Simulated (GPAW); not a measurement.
# BN in line between two Pd chains: transmission at several levels, part 2 of 2

Aim: T(E), conductance and thermopower of BN in line between two Pd chains, and what cheaper settings cost in accuracy.

GPAW 26.7.0; GPAW LCAO, PAW setups; Landauer transmission from Green's functions with principal layers (ASE), zero bias.

So far, transmission at the Fermi level (one spin): step 2 (GPAW, dzp, PBE, GPAW) 2.66; step 3 (basis szp(dzp), PBE, GPAW) 2.72; step 4 (basis sz(dzp), PBE, GPAW) 2.72; step 5 (LDA) 2.62.

### 8. Density threshold 1e-06: conv = 1e-06

The Hamiltonian is taken from the last density. The density threshold is one of the tests that end the cycle; the energy must settle too, so a loose value may not be the test that decides.

This step: GPAW LCAO, PAW setups; Landauer transmission from Green's functions with principal layers (ASE), zero bias (GPAW 26.7.0).

Contents of run.py:

```python
import json
import numpy as np
from ase import Atoms
from ase.transport.calculators import TransportCalculator
from gpaw import GPAW, FermiDirac
from gpaw.lcao.tools import get_lcao_hamiltonian
from scipy.linalg import eigh

# The junction with lead layers at both ends, along the third cell vector
device = Atoms(
    ['Pd', 'Pd', 'Pd', 'Pd', 'Pd', 'Pd', 'Pd', 'B', 'N', 'Pd', 'Pd', 'Pd', 'Pd', 'Pd', 'Pd', 'Pd'],
    positions=[
        [4.50000, 4.50000, 1.25000],
        [4.50000, 4.50000, 3.75000],
        [4.50000, 4.50000, 6.25000],
        [4.50000, 4.50000, 8.75000],
        [4.50000, 4.50000, 11.25000],
        [4.50000, 4.50000, 13.75000],
        [4.50000, 4.50000, 16.25000],
        [4.50000, 4.50000, 18.26060],
        [4.50000, 4.50000, 19.54060],
        [4.50000, 4.50000, 21.37500],
        [4.50000, 4.50000, 23.87500],
        [4.50000, 4.50000, 26.37500],
        [4.50000, 4.50000, 28.87500],
        [4.50000, 4.50000, 31.37500],
        [4.50000, 4.50000, 33.87500],
        [4.50000, 4.50000, 36.37500]],
    cell=[[9.0, 0.0, 0.0], [0.0, 9.0, 0.0], [0.0, 0.0, 37.625]],
    pbc=True)

# One principal layer of the lead: the first 5 atoms of the device
lead = Atoms(
    ['Pd', 'Pd', 'Pd', 'Pd', 'Pd'],
    positions=[
        [4.50000, 4.50000, 1.25000],
        [4.50000, 4.50000, 3.75000],
        [4.50000, 4.50000, 6.25000],
        [4.50000, 4.50000, 8.75000],
        [4.50000, 4.50000, 11.25000]],
    cell=[[9.0, 0.0, 0.0], [0.0, 9.0, 0.0], [0.0, 0.0, 12.5]],
    pbc=True)

settings = dict(mode='lcao', basis='dzp', xc='PBE', h=0.18,
                occupations=FermiDirac(0.1), maxiter=250,
                mixer=dict(beta=0.1, nmaxold=8, weight=100.0),
                convergence=dict(density=1e-06))
energies = np.arange(-3, 3 + 1e-9, 0.075)
eta = 0.0001
n1, n2 = 1, 1
# k and -k transmit alike, so half of the mesh across the current serves
mesh = [(i, j) for i in range(n1) for j in range(n2) if (i, j) <= (-i % n1, -j % n2)]
weights = np.array([1 if (i, j) == (-i % n1, -j % n2) else 2 for i, j in mesh]) / (n1 * n2)

# [... helper functions left out ...]
fermi_lead = ground_state(lead, (1, 1, 9), 'lead.txt')
fermi_device = ground_state(device, (1, 1, 2), 'device.txt')
# [... loop over the mesh left out, but for ...]
        # Shift the lead onto the potential of the device's first layer
        shift = ((H[:, 0, 0] - H0[:, 0, 0]) / S0[0, 0]).real.mean()
# [...]
kT = 8.617333e-5 * 500
bias = [0.1, 0.2, 0.5, 1.0, 1.5, 2.0]
# [... integrals and printing left out ...]
```

Launch:

```console
OMP_NUM_THREADS=1 OPENBLAS_NUM_THREADS=1 python run.py
```

The program printed:

```text
basis functions: device 404, principal layer 135
Fermi level: lead -4.0193 eV, device -4.1372 eV; lead shifted by -0.0002 eV
largest coupling past the next layer 1.07e-04 eV, largest misfit of the first layer 0.205 eV
  E-E_F (eV)   T (one spin)  channels
    -3.000    9.0970e-02    1.0000
    -2.925    9.3060e-02    1.0000
    -2.850    9.4788e-02    1.0000
    -2.775    9.6153e-02    1.0000
    -2.700    9.7176e-02    1.0000
    -2.625    1.6087e-01    3.0000
    -2.550    5.6226e-01    3.0000
    -2.475    9.7880e-01    3.0000
    -2.400    1.1748e+00    3.0000
    -2.325    1.1771e+00    3.0000
    -2.250    1.1400e+00    3.0000
    -2.175    1.1122e+00    3.0000
    -2.100    1.0898e+00    3.0000
    -2.025    1.0644e+00    3.0000
    -1.950    1.0360e+00    3.0000
    -1.875    1.0113e+00    3.0000
[...]
2.475    2.9476e-02    1.0000
     2.550    2.9008e-02    1.0000
     2.625    2.8559e-02    1.0000
     2.700    2.8126e-02    1.0000
     2.775    2.7705e-02    1.0000
     2.850    2.7294e-02    1.0000
     2.925    2.6891e-02    1.0000
     3.000    2.6491e-02    1.0000
conductance at 500 K: 2.4651 G0 a cell; thermopower 16.89 uV/K
current from the zero-bias T(E) at 0.1 V: 18.874 uA
current from the zero-bias T(E) at 0.2 V: 36.455 uA
current from the zero-bias T(E) at 0.5 V: 77.459 uA
current from the zero-bias T(E) at 1.0 V: 124.98 uA
current from the zero-bias T(E) at 1.5 V: 157.72 uA
current from the zero-bias T(E) at 2.0 V: 182.37 uA
```

It took 9.3 min on 1 thread of Arm Neoverse V2, shared host; peak memory 2.3 GiB.

This step gave:

```
conductance                                    : 2.465 G₀
largest coupling past the next principal layer : 1.07e-4 eV
largest misfit of the first principal layer    : 0.2052 eV
shift that aligns the lead                     : -2.47e-4 eV
transmission at the Fermi level (one spin)     : 2.656
```

One spin. Transmission, zone mean against energy, zero at the Fermi level:

| energy (eV) | transmission, zone mean |
| --- | --- |
| -3.0000 | 0.0910 |
| -2.7750 | 0.0962 |
| -2.4750 | 0.979 |
| -2.2500 | 1.14 |
| -2.0250 | 1.06 |
| -1.7250 | 1.00 |
| -1.5000 | 1.07 |
| -1.2750 | 1.10 |
| -0.9750 | 1.12 |
| -0.7500 | 1.31 |
| -0.5250 | 1.80 |
| -0.2250 | 2.36 |
| 0.0000 | 2.66 |
| 0.2250 | 0.661 |
| 0.5250 | 0.164 |
| 0.7500 | 0.0851 |
| 0.9750 | 0.0596 |
| 1.2750 | 0.0457 |
| 1.5000 | 0.0402 |
| 1.7250 | 0.0364 |
| 2.0250 | 0.0330 |
| 2.2500 | 0.0310 |
| 2.4750 | 0.0295 |
| 2.7750 | 0.0277 |
| 3.0000 | 0.0265 |

Crossings of the lead's bands, unfolded to its shortest repeat. The open channels, zone mean by energy, zero at the Fermi level:

energy (eV), open channels, zone mean and a bar from the least value:
```
    -3.00       1.00 
    -2.77       1.00 
    -2.55       3.00 ###############
    -2.40       3.00 ###############
    -2.17       3.00 ###############
    -1.95       3.00 ###############
    -1.73       3.00 ###############
    -1.57       3.00 ###############
    -1.35       3.00 ###############
    -1.12       3.00 ###############
    -0.90       5.00 ##############################
    -0.75       5.00 ##############################
    -0.53       5.00 ##############################
    -0.30       4.00 ######################
    -0.07       4.00 ######################
     0.00       4.00 ######################
     0.07       4.00 ######################
     0.30       1.00 
     0.53       1.00 
     0.75       1.00 
     0.90       1.00 
     1.12       1.00 
     1.35       1.00 
     1.57       1.00 
     1.73       1.00 
     1.95       1.00 
     2.17       1.00 
     2.40       1.00 
     2.55       1.00 
     2.77       1.00 
     3.00       1.00
```

Not self-consistent under bias; the bias window is split evenly. Table of current through one cell, from the zero-bias transmission by bias:

| bias (V) | current through one cell, from the zero-bias transmission (μA) |
| --- | --- |
| 0.100 | 18.9 |
| 0.200 | 36.5 |
| 0.500 | 77.5 |
| 1.000 | 125 |
| 1.500 | 158 |
| 2.000 | 182 |

Transmission of the three most open eigenchannels against energy, zero at the Fermi level:

| energy (eV) | channel 1 | channel 2 | channel 3 |
| --- | --- | --- | --- |
| -3.00 | 0.0910 | 1.9e-7 | 0 |
| -2.77 | 0.0962 | 2.0e-7 | 0 |
| -2.55 | 0.233 | 0.233 | 0.0967 |
| -2.40 | 0.539 | 0.539 | 0.0978 |
| -2.17 | 0.508 | 0.508 | 0.0956 |
| -1.95 | 0.472 | 0.472 | 0.0919 |
| -1.73 | 0.456 | 0.456 | 0.0888 |
| -1.57 | 0.477 | 0.477 | 0.0882 |
| -1.35 | 0.503 | 0.503 | 0.0922 |
| -1.12 | 0.491 | 0.491 | 0.106 |
| -0.90 | 0.508 | 0.508 | 0.144 |
| -0.75 | 0.552 | 0.552 | 0.202 |
| -0.53 | 0.669 | 0.669 | 0.459 |
| -0.30 | 0.808 | 0.808 | 0.590 |
| -0.07 | 0.904 | 0.904 | 0.802 |
| 0.00 | 0.916 | 0.916 | 0.823 |
| 0.07 | 0.917 | 0.917 | 0.814 |
| 0.30 | 0.478 | 2.7e-7 | 0 |
| 0.53 | 0.164 | 2.8e-7 | 0 |
| 0.75 | 0.0851 | 2.9e-7 | 0 |
| 0.90 | 0.0656 | 3.0e-7 | 0 |
| 1.12 | 0.0512 | 3.1e-7 | 0 |
| 1.35 | 0.0437 | 3.1e-7 | 0 |
| 1.57 | 0.0388 | 3.2e-7 | 0 |
| 1.73 | 0.0364 | 3.3e-7 | 0 |
| 1.95 | 0.0337 | 3.4e-7 | 0 |
| 2.17 | 0.0316 | 3.5e-7 | 0 |
| 2.40 | 0.0300 | 3.6e-7 | 0 |
| 2.55 | 0.0290 | 3.7e-7 | 0 |
| 2.77 | 0.0277 | 3.8e-7 | 0 |
| 3.00 | 0.0265 | 3.9e-7 | 0 |

The conductance equals that of the dzp run to 0.2 %.

### 9. Summary of results

| Item | Value |
| --- | --- |
| conductance | 2.47 G₀ |
| transmission at the Fermi level, mean of the spins | 2.66 |
| open channels of the lead there | 4 |

What this shows: In the dzp basis the junction conducts 2.47 G₀ at 500 K, with T = 2.66 a spin at the Fermi level; no smaller basis tried comes within 10 % of that conductance. The scatterer reflects about 33 % of the incoming channels at the Fermi level. At the Fermi level the three most open eigenchannels pass 0.92, 0.92 and 0.82. Measured against the first run (dzp), the nearest curve is that of dzp-LDA (r.m.s. 0.026) and the farthest that of szp (0.25). Over the compared runs wall time goes from 193 s (sz) to 393 s (dzp), on a shared host. The geometry was built from estimated bond lengths and not relaxed, so the numbers describe this model structure. The run had no spin polarisation, so a magnetic state, which chains and small molecules with open shells often have, wasn't tested. An evenly spaced straight chain is an idealisation: free chains tend to dimerise, zigzag or, where a band edge lies near the Fermi level, turn magnetic. The currents use the zero-bias T(E) throughout, which holds only while the bias is small against the distance to the nearest feature. Within about eight thermal energies of the Fermi level ln T(E) bends sharply from one computed energy to the next, or the lead's channel count changes, so the thermal averages, above all the thermopower, rest on an interpolation that may be rough.

[Logs are printed without paths, hosts, clocks, repeated set-up lines and the standing remarks that a program may print on its own settings, such as how far it seeks lower states.]

[Hosts, paths, dates, database ids (printed as entryN), source tags and the programs' standing remarks are cut or masked in the printed files.]
